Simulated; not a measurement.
# Zn/BeO/Ru: conductance against the thickness of the layer, part 4 of 6

Aim: the conductance of Zn/BeO/Ru junctions as the barrier thickens. The lower electrode is Zn hcp(0001), the upper one Ru hcp(0001); the barrier is BeO wurtzite(0001) (whole bilayers). In the first transport cell, after relaxation, the nearest pair of electrode and barrier is Zn–O at 2.13 Å, along the normal, at the lower face and Ru–Be at 2.68 Å, along the normal, at the upper one. All share a net of side 2.685 Å, which strains the lower electrode by +0.9 %, the upper one by -1.3 % and the barrier by -0.9 %, against typed lattice constants near PBE's. The first steps treat the bulk electrodes alone.

PBE DFT, plane waves, PAW files (the session's first sound run).

So far, transmission at the Fermi level (a spin, zone mean): step 5 (transmission over a wide range of energy) 2.4e-4. Also channels of the lower lead: step 5 0.701.

## Step 6: Conductance, atomic planes in the barrier 4, gap between the electrodes 7.51 Å

Level of this step: PBE DFT, plane waves, PAW files; ballistic transmission by layer matching between semi-infinite leads.

System of this step: Zn/BeO/Ru. The cell holds 26 atoms: 11 Zn, 2 O, 2 Be and 11 Ru. Its edges and angles: a = 2.685 Å, b = 2.685 Å, c = 68.063 Å, α = 90.0°, β = 90.0°, γ = 120.0°. Regions: left electrode, 11 atoms (11 Zn); barrier, 4 atoms (2 O and 2 Be); right electrode, 11 atoms (11 Ru). Vacuum lies along c.

The conductance needs T(E) within ten thermal energies of the Fermi level, on steps under 1.5 kT, and a finer mesh (36×36), since the current can rest on few wavevectors.

Contents of input.yaml:

```yaml
crystal:
  lattice:
    - [2.685, 0.0, 0.0]
    - [-1.3425, 2.3252782092, 0.0]
    - [0.0, 0.0, 68.0633785028]
  atoms:
    - { symbol: Zn, position: [0.33333333, 0.66666667, 0.1028453208] }
    - { symbol: Zn, position: [0.0, 0.0, 0.1395258926] }
    - { symbol: Zn, position: [0.33333333, 0.66666667, 0.1762064643] }
    - { symbol: Zn, position: [0.0, 0.0, 0.212887036] }
    - { symbol: Zn, position: [0.33333333, 0.66666667, 0.2495676077] }
    - { symbol: Zn, position: [0.0, 0.0, 0.2862481795] }
    - { symbol: Zn, position: [0.33333333, 0.66666667, 0.3229287512] }
    - { symbol: Zn, position: [0.0, 0.0, 0.3596093229] }
    - { symbol: Zn, position: [0.33333333, 0.66666667, 0.3962898946] }
    - { symbol: Zn, position: [0.0, 0.0, 0.4329704664] }
    - { symbol: Zn, position: [0.33333333, 0.66666667, 0.4694652547] }
    - { symbol: O, position: [0.33333333, 0.66666667, 0.5008010062] }
    - { symbol: Be, position: [0.66666667, 0.33333333, 0.5078468937] }
    - { symbol: O, position: [0.66666667, 0.33333333, 0.5331630817] }
    - { symbol: Be, position: [0.33333333, 0.66666667, 0.5403683804] }
    - { symbol: Ru, position: [0.33333333, 0.66666667, 0.5798053211] }
    - { symbol: Ru, position: [0.0, 0.0, 0.6109992233] }
    - { symbol: Ru, position: [0.33333333, 0.66666667, 0.642794274] }
    - { symbol: Ru, position: [0.0, 0.0, 0.6745893246] }
    - { symbol: Ru, position: [0.33333333, 0.66666667, 0.7063843753] }
    - { symbol: Ru, position: [0.0, 0.0, 0.7381794259] }
    - { symbol: Ru, position: [0.33333333, 0.66666667, 0.7699744766] }
    - { symbol: Ru, position: [0.0, 0.0, 0.8017695272] }
    - { symbol: Ru, position: [0.33333333, 0.66666667, 0.8335645779] }
    - { symbol: Ru, position: [0.0, 0.0, 0.8653596285] }
    - { symbol: Ru, position: [0.33333333, 0.66666667, 0.8971546792] }
kpoints:
  mp_grid: { grid: [12, 12, 1] }
scf:
  occupations: { method: fermi_dirac, width: 0.1 }
  max_iter: 150
hamiltonian:
  xc: pbe
output:
  transmission:
    kmesh: [36, 36]
    e_range: [-0.26, 0.27]
    de: 0.0375
    leads: [[4, 6], [20, 22]]
```

Command:

```console
$ dft run input.yaml --threads 4 --pin off --max-ram 10240MiB --backend cpu --events-out ev --progress --plain --runs-dir out
```

Numbers of over 12 decimals in the logs are rounded to 6 here.

The log of the run:

```text
[...]
Crystal: 26 atoms, lattice volume = 424.945 Å³
Basis set: ecut = 420 eV, 8441 PW (Γ)
Bands: 195, of which v1, the nominal top of the filled ones, is band 162 counted from 1 (161 counted from 0)
Symmetry: 6 space group operations
[...]
k-points: 19 of 144 (time reversal used)
[...]
SCF iter   1: F=—  HF=-102500.393243 eV  |F-HF|=—  |Δ(HF+E_count)|=         —  Δρ=2.89e-2  dr2=9.94e2  ethr=1.77e-3  ⟨swp⟩=8.8  Hψ=17929  notcnv=0  defer=38
[...]
SCF iter  11: F=-102498.305312 eV  HF=-102498.305312 eV  |F-HF|=7.37e-8  |Δ(HF+E_count)|=   6.08e-8  Δρ=2.36e-6  dr2=7.80e-8  ethr=3.09e-11  ⟨swp⟩=12.8  Hψ=18778  notcnv=0
SCF 1 converged in 11 iterations: F = -102498.305312 eV  dr2 = 7.80e-8
[...]
transmission: 714 of 7112 steps passed
transmission: 1424 of 7112 steps passed
[...]
transmission: 7112 of 7112 steps passed
SCF converged after 11 iterations
Free energy (F): -102498.305312 eV
[...]
Internal energy: -102497.873049 eV  (E = F + TS)
E sigma→0 (E₀):  -102498.089181 eV
Entropy (-TS):   -0.432263 eV (-16.626 meV/atom)
Fermi energy:    12.368927 eV
[...]
--- Band table (eV; the first three rows and the last of 19) ---
  k-point 0: bands = [... 158 lower, 10.4324, 10.7619, 11.0942, 11.1964, 11.1964, 11.4603, 11.4603, 11.5985, ... 29 higher]
  k-point 1: bands = [... 158 lower, 10.6155, 10.7171, 10.9506, 11.0718, 11.1101, 11.2262, 11.3666, 11.3981, ... 29 higher]
  k-point 2: bands = [... 158 lower, 10.6881, 10.8435, 10.8625, 10.9116, 11.0629, 11.1286, 11.1908, 11.3590, ... 29 higher]
  k-point 18: bands = [... 158 lower, 12.8944, 12.9407, 12.9574, 12.9676, 13.0793, 13.1279, 13.2961, 13.3294, ... 29 higher]
--- Transmission ---
  basis      : 55 plane waves across, 56 finite elements along
  points     : 127, standing for a mesh of 36 x 36
  filling    : by the input's occupations and mesh, since the crystals that have channels conduct as metals do. If one of these is a semiconductor, that mesh has misplaced its level
[...]
filled         : 110.6 meV over the level at which it is neutral
    channels       : 6.612654e-1 a spin
    conductance    : 8.1616e14 S/m² at 300 K; may be off by some 0.0 % by where its bands' edges are placed, 5.3 % from the k-mesh, 3.6 % from the distance to neutral
    slowest decay  : 0.0098 /Å at (0.2500, 0.1111)
[...]
filled         : 12.3 meV over the level at which it is neutral
    channels       : 1.334877e0 a spin
[...]
slowest decay  : 0.0554 /Å at (0.2778, 0.0556)
  junction   : crystal 0 to crystal 1, 18.93 to 47.69 Å
    transmission   : 1.601338e-2 a spin
    conductance    : 2.3118e13 S/m² at 300 K (2.7165e13 on every other point, 2.3184e13 on every other energy)
    error estimate : 0.3 % from the energy spacing and 0.6 % from band edges of the leads and from resonances (wavevectors taken as independent; lower de), 18.2 % from the k-mesh, 33.6 % from the steps of its leads' Hamiltonians or their offsets (lay more layers), 14.6 % from the distance to neutral
    resistance     : 4.2342e-2 Ω µm² beyond half of each lead's own
```

The job ended after 2.6 min (4 threads of Arm Neoverse V2, shared host; peak memory 2.6 GiB; 9.4 min of CPU time).

This step gave:

* free energy: -102498.3053 eV
* Fermi energy: 12.37 eV
* transmission at the Fermi level (a spin, zone mean): 0.01601
* channels of the lower lead: 0.6613
* channels of the upper lead: 1.335
* potential step in the lower lead: 31.2 meV
* ballistic conductance of the lower lead: 8.16e14 S/m²
* potential step in the upper lead: 5.4 meV
* ballistic conductance of the upper lead: 1.66e15 S/m²
* junction conductance: 2.31e13 S/m²
* error estimates by source, in the log's order: 0.3, 0.6, 18.2, 33.6, 14.6 %
* resistance-area product beyond the leads: 0.04234 Ω um²

One spin. Table of transmission, zone mean by energy, zero at the Fermi level:

```
energy (eV)  transmission, zone mean
     -0.260                   0.0210
     -0.223                   0.0197
     -0.185                   0.0194
     -0.147                   0.0264
     -0.110                   0.0220
     -0.072                   0.0185
     -0.035                   0.0193
      0.003                   0.0160
      0.040                   0.0190
      0.077                   0.0234
      0.115                   0.0174
      0.152                   0.0127
      0.190                   0.0126
      0.228                   0.0104
      0.265                  0.00885
```

One spin. Table of open channels, zone mean by energy, zero at the Fermi level:

```csv
energy (eV),lower lead,upper lead
-0.260,0.654,1.41
-0.223,0.640,1.38
-0.185,0.649,1.47
-0.147,0.635,1.45
-0.110,0.638,1.43
-0.072,0.610,1.35
-0.035,0.633,1.35
0.003,0.661,1.33
0.040,0.681,1.31
0.077,0.695,1.31
0.115,0.691,1.39
0.152,0.714,1.33
0.190,0.704,1.33
0.228,0.751,1.31
0.265,0.755,1.32
```

Transmission over k1 and k2. At 0.0025 eV from the Fermi level; zeros and values more than six decades under the largest are shown at that floor.

log10 of the mean of each cell; the least values stand at a floor. Values, 12 rows by 16 columns:
```
-3.5 -6.3 -2.0 -2.6 -6.3 -2.5 -2.1 -3.2 -3.4 -3.8 -6.3 -1.9 -1.3 -1.8 -6.3 -3.6
-1.8 -2.5 -6.3 -5.3 -4.1 -4.1 -4.1 -4.9 -6.3 -2.4 -1.9 -2.2 -2.8 -3.1 -3.0 -2.3
-2.8 -3.5 -4.5 -2.8 -2.1 -2.0 -2.0 -2.1 -2.5 -4.3 -3.4 -2.1 -1.3 -2.1 -2.6 -1.2
-2.2 -6.3 -4.1 -2.3 -1.6 -1.4 -1.4 -1.4 -1.5 -1.9 -3.0 -5.0 -2.7 -1.8 -6.3 -1.9
-2.1 -2.4 -4.1 -2.3 -1.6 -1.3 -1.3 -1.3 -1.3 -1.4 -1.7 -2.5 -3.9 -2.0 -2.7 -6.3
-3.1 -6.3 -5.4 -2.5 -1.6 -1.3 -1.3 -0.6 -0.6 -1.2 -1.3 -1.6 -2.5 -5.4 -6.3 -3.3
-3.1 -6.3 -2.6 -4.7 -2.2 -1.5 -1.3 -1.0 -0.6 -1.0 -1.3 -1.4 -1.9 -4.0 -6.3 -2.6
-2.2 -6.3 -1.9 -2.4 -4.3 -2.4 -1.6 -1.4 -1.3 -1.3 -1.3 -1.4 -1.8 -3.9 -6.3 -2.0
-1.8 -2.1 -2.4 -1.8 -3.0 -4.7 -2.9 -1.9 -1.6 -1.5 -1.5 -1.6 -2.0 -3.8 -6.3 -6.3
-1.6 -1.5 -3.0 -1.5 -1.7 -1.9 -2.3 -4.7 -2.7 -2.4 -2.4 -2.4 -2.7 -4.7 -6.3 -2.1
-6.3 -6.3 -3.0 -2.5 -3.2 -6.3 -2.5 -3.2 -6.3 -6.3 -6.3 -6.3 -6.3 -6.3 -6.3 -2.4
-2.9 -6.3 -2.1 -1.3 -1.7 -2.1 -6.3 -3.1 -3.1 -2.4 -1.9 -2.7 -2.9 -1.8 -2.7 -3.5
```
Columns: k1 (b1) from -0.5 to 0.472; rows upwards: k2 (b2) from -0.5 to 0.472.

G = 2.3e13 S/m² (1/G = 0.0433 Ω µm²). The largest error estimate is 34 %, from the leads' potential steps. In the worse lead the potential repeats within 31 meV, which the program flags as too much for a lead, so G carries that doubt. By hand, Landauer's formula with T at one energy: G = (e²/h) ΣT / A = 3.874e-5 S × 0.0320 / 6.243 Å² = 2.0e13 S/m², with T summed over both spins. The printed value averages T over the Fermi window and is 1.2 times this.

## Step 7: Conductance on a fine mesh, 30 atoms

System of this step: Zn/BeO/Ru. The cell holds 30 atoms: 11 Zn, 4 O, 4 Be and 11 Ru. Cell: a = 2.685 Å, b = 2.685 Å, c = 72.495 Å, α = 90.0°, β = 90.0°, γ = 120.0°. Regions: left electrode, 11 atoms (11 Zn); barrier, 8 atoms (4 O and 4 Be); right electrode, 11 atoms (11 Ru). Vacuum lies along c.

Barrier layers are added or taken out in the middle, and the relaxed faces stay.

Contents of input.yaml:

```yaml
crystal:
  lattice:
    - [2.685, 0.0, 0.0]
    - [-1.3425, 2.3252782092, 0.0]
    - [0.0, 0.0, 72.4947294225]
  atoms:
    - { symbol: Zn, position: [0.33333333, 0.66666667, 0.0965587437] }
    - { symbol: Zn, position: [0.0, 0.0, 0.1309971596] }
    - { symbol: Zn, position: [0.33333333, 0.66666667, 0.1654355754] }
    - { symbol: Zn, position: [0.0, 0.0, 0.1998739912] }
    - { symbol: Zn, position: [0.33333333, 0.66666667, 0.234312407] }
    - { symbol: Zn, position: [0.0, 0.0, 0.2687508229] }
    - { symbol: Zn, position: [0.33333333, 0.66666667, 0.3031892387] }
    - { symbol: Zn, position: [0.0, 0.0, 0.3376276545] }
    - { symbol: Zn, position: [0.33333333, 0.66666667, 0.3720660703] }
    - { symbol: Zn, position: [0.0, 0.0, 0.4065044861] }
    - { symbol: Zn, position: [0.33333333, 0.66666667, 0.4407684749] }
    - { symbol: O, position: [0.33333333, 0.66666667, 0.4701887808] }
    - { symbol: Be, position: [0.66666667, 0.33333333, 0.4768039776] }
    - { symbol: O, position: [0.66666667, 0.33333333, 0.5005726751] }
    - { symbol: Be, position: [0.33333333, 0.66666667, 0.5073839471] }
    - { symbol: O, position: [0.33333333, 0.66666667, 0.5310819852] }
    - { symbol: Be, position: [0.66666667, 0.33333333, 0.5379084756] }
    - { symbol: O, position: [0.66666667, 0.33333333, 0.5616992005] }
    - { symbol: Be, position: [0.33333333, 0.66666667, 0.5684640643] }
    - { symbol: Ru, position: [0.33333333, 0.66666667, 0.6054903618] }
    - { symbol: Ru, position: [0.0, 0.0, 0.6347774892] }
    - { symbol: Ru, position: [0.33333333, 0.66666667, 0.6646290189] }
    - { symbol: Ru, position: [0.0, 0.0, 0.6944805485] }
    - { symbol: Ru, position: [0.33333333, 0.66666667, 0.7243320782] }
    - { symbol: Ru, position: [0.0, 0.0, 0.7541836079] }
    - { symbol: Ru, position: [0.33333333, 0.66666667, 0.7840351376] }
    - { symbol: Ru, position: [0.0, 0.0, 0.8138866672] }
    - { symbol: Ru, position: [0.33333333, 0.66666667, 0.8437381969] }
    - { symbol: Ru, position: [0.0, 0.0, 0.8735897266] }
    - { symbol: Ru, position: [0.33333333, 0.66666667, 0.9034412563] }
kpoints:
  mp_grid: { grid: [12, 12, 1] }
scf:
  occupations: { method: fermi_dirac, width: 0.1 }
  max_iter: 150
hamiltonian:
  xc: pbe
output:
  transmission:
    kmesh: [36, 36]
    e_range: [-0.26, 0.27]
    de: 0.0375
    leads: [[4, 6], [24, 26]]
```

The log of the run:

```text
[...]
Crystal: 30 atoms, lattice volume = 452.612 Å³
Basis set: ecut = 420 eV, 8985 PW (Γ)
Bands: 204, of which v1, the nominal top of the filled ones, is band 170 counted from 1 (169 counted from 0)
Symmetry: 6 space group operations
[...]
k-points: 19 of 144 (time reversal used)
[...]
SCF iter   1: F=—  HF=-103827.277793 eV  |F-HF|=—  |Δ(HF+E_count)|=         —  Δρ=3.06e-2  dr2=1.49e3  ethr=1.77e-3  ⟨swp⟩=9.1  Hψ=18880  notcnv=0  defer=48
[...]
SCF iter  11: F=-103824.651992 eV  HF=-103824.651992 eV  |F-HF|=7.82e-8  |Δ(HF+E_count)|=   4.56e-8  Δρ=2.49e-6  dr2=7.94e-8  ethr=2.94e-11  ⟨swp⟩=12.9  Hψ=19582  notcnv=0
SCF 1 converged in 11 iterations: F = -103824.651992 eV  dr2 = 7.94e-8
[...]
transmission: 788 of 7874 steps passed
transmission: 1575 of 7874 steps passed
[...]
transmission: 7874 of 7874 steps passed
SCF converged after 11 iterations
Free energy (F): -103824.651992 eV
[...]
Internal energy: -103824.218601 eV  (E = F + TS)
E sigma→0 (E₀):  -103824.435296 eV
Entropy (-TS):   -0.433391 eV (-14.446 meV/atom)
Fermi energy:    12.143214 eV
[...]
--- Band table (eV; the first three rows and the last of 19) ---
  k-point 0: bands = [... 166 lower, 10.2068, 10.5598, 10.9014, 10.9710, 10.9710, 11.2352, 11.2352, 11.3483, ... 30 higher]
  k-point 1: bands = [... 166 lower, 10.3899, 10.4854, 10.7255, 10.8464, 10.9031, 11.0685, 11.1166, 11.1414, ... 30 higher]
  k-point 2: bands = [... 166 lower, 10.5132, 10.6183, 10.6201, 10.6370, 10.8367, 10.9032, 10.9653, 11.1296, ... 30 higher]
  k-point 18: bands = [... 166 lower, 12.6724, 12.7180, 12.7339, 12.7419, 12.8542, 12.9065, 13.0752, 13.1039, ... 30 higher]
--- Transmission ---
  basis      : 55 plane waves across, 62 finite elements along
  points     : 127, standing for a mesh of 36 x 36
[...]
filled         : 112.4 meV over the level at which it is neutral
    channels       : 6.612654e-1 a spin
[...]
slowest decay  : 0.0089 /Å at (0.2500, 0.1111)
[...]
filled         : 12.0 meV over the level at which it is neutral
    channels       : 1.334877e0 a spin
[...]
slowest decay  : 0.0561 /Å at (0.2778, 0.0556)
  junction   : crystal 0 to crystal 1, 18.93 to 52.13 Å
    transmission   : 1.975661e-4 a spin
[...]
resistance     : 3.4443e0 Ω µm² beyond half of each lead's own
```

Wall time 3.7 min (4 threads); peak memory 2.8 GiB; 11 min of CPU time.

This step gave:

```
free energy                                         : -103824.6520 eV
Fermi energy                                        : 12.14 eV
transmission at the Fermi level (a spin, zone mean) : 1.98e-4
potential step in the lower lead                    : 31.1 meV
ballistic conductance of the lower lead             : 8.17e14 S/m²
potential step in the upper lead                    : 5.2 meV
junction conductance                                : 2.90e11 S/m²
error estimates by source, in the log's order       : 0.2, 0.4, 32.7, 24.9, 23.9 %
resistance-area product beyond the leads            : 3.444 Ω um²
```

One spin. The transmission, zone mean by energy, zero at the Fermi level:

```
energy (eV)  transmission, zone mean
     -0.260                   3.5e-4
     -0.223                   3.2e-4
     -0.185                   3.4e-4
     -0.147                   2.9e-4
     -0.110                   2.9e-4
     -0.072                   2.7e-4
     -0.035                   2.7e-4
      0.003                   2.0e-4
      0.040                   2.0e-4
      0.077                   1.9e-4
      0.115                   1.8e-4
      0.152                   1.2e-4
      0.190                   1.2e-4
      0.228                   1.0e-4
      0.265                   9.5e-5
```

One spin. The open channels, zone mean by energy, zero at the Fermi level:

```
energy (eV)  lower lead  upper lead
     -0.260       0.644        1.41
     -0.223       0.640        1.38
     -0.185       0.649        1.47
     -0.147       0.635        1.46
     -0.110       0.638        1.43
     -0.072       0.613        1.35
     -0.035       0.633        1.35
      0.003       0.661        1.33
      0.040       0.681        1.31
      0.077       0.695        1.31
      0.115       0.691        1.39
      0.152       0.714        1.33
      0.190       0.704        1.33
      0.228       0.751        1.31
      0.265       0.755        1.32
```

Transmission over k1 and k2. At 0.0025 eV from the Fermi level; zeros and values more than six decades under the largest are shown at that floor.

log10 of the mean of each cell; the least values stand at a floor. Values, 12 rows by 16 columns:
```
-5.8 -7.9 -4.5 -4.9 -7.9 -5.0 -4.5 -5.8 -5.7 -6.0 -7.9 -4.7 -3.7 -4.3 -7.9 -5.9
-4.5 -4.9 -7.9 -6.5 -6.1 -7.0 -6.2 -6.3 -7.9 -4.9 -4.5 -4.9 -5.3 -5.6 -5.5 -4.9
-5.4 -5.4 -6.2 -5.0 -5.1 -5.5 -5.4 -5.1 -4.9 -6.1 -5.2 -4.9 -3.8 -4.5 -5.0 -3.7
-4.9 -7.9 -6.6 -5.4 -4.7 -3.9 -3.7 -3.7 -4.2 -5.0 -6.1 -7.9 -5.4 -4.5 -7.9 -4.7
-4.6 -4.8 -6.2 -5.6 -4.3 -3.4 -3.2 -3.1 -3.2 -3.6 -4.5 -5.7 -5.7 -4.5 -5.3 -7.9
-5.4 -7.9 -6.6 -4.9 -4.6 -3.5 -3.1 -2.1 -2.1 -3.1 -3.5 -4.5 -4.9 -6.6 -7.9 -5.5
-5.3 -7.9 -5.2 -6.1 -5.1 -4.1 -3.4 -2.6 -2.2 -2.6 -3.2 -3.9 -5.1 -5.8 -7.9 -5.2
-5.0 -7.9 -4.5 -4.8 -6.5 -5.7 -4.4 -3.6 -3.3 -3.2 -3.3 -3.9 -5.3 -6.0 -7.9 -4.5
-4.5 -4.5 -5.0 -4.3 -6.3 -7.4 -5.7 -5.0 -4.4 -4.1 -4.1 -4.6 -5.0 -5.8 -7.9 -7.9
-4.1 -3.9 -5.5 -3.9 -4.2 -4.6 -4.7 -6.1 -5.0 -5.4 -5.8 -5.4 -5.0 -6.0 -7.9 -4.5
-7.9 -7.9 -5.5 -5.0 -5.7 -7.9 -5.1 -5.8 -7.9 -7.9 -7.9 -7.9 -7.9 -7.9 -7.9 -5.0
-5.1 -7.9 -4.8 -3.7 -4.3 -4.8 -7.9 -5.3 -5.4 -4.9 -4.4 -5.3 -5.5 -4.3 -5.3 -5.8
```
Columns: k1 (b1) from -0.5 to 0.472; rows upwards: k2 (b2) from -0.5 to 0.472.

G = 2.9e11 S/m² (1/G = 3.45 Ω µm²), 0.013 times the step before of this kind. The largest error estimate is 33 %, from the mesh across the current. In the worse lead the potential repeats within 31 meV, which the program flags as too much for a lead, so G carries that doubt.

[end of part 4 of 6]

[Logs are printed without paths, hosts, clocks, repeated set-up lines and the standing remarks that a program may print on its own settings, such as how far it seeks lower states.]

[Hosts, paths, dates, database ids (printed as entryN), source tags and the programs' standing remarks are cut or masked in the printed files.]
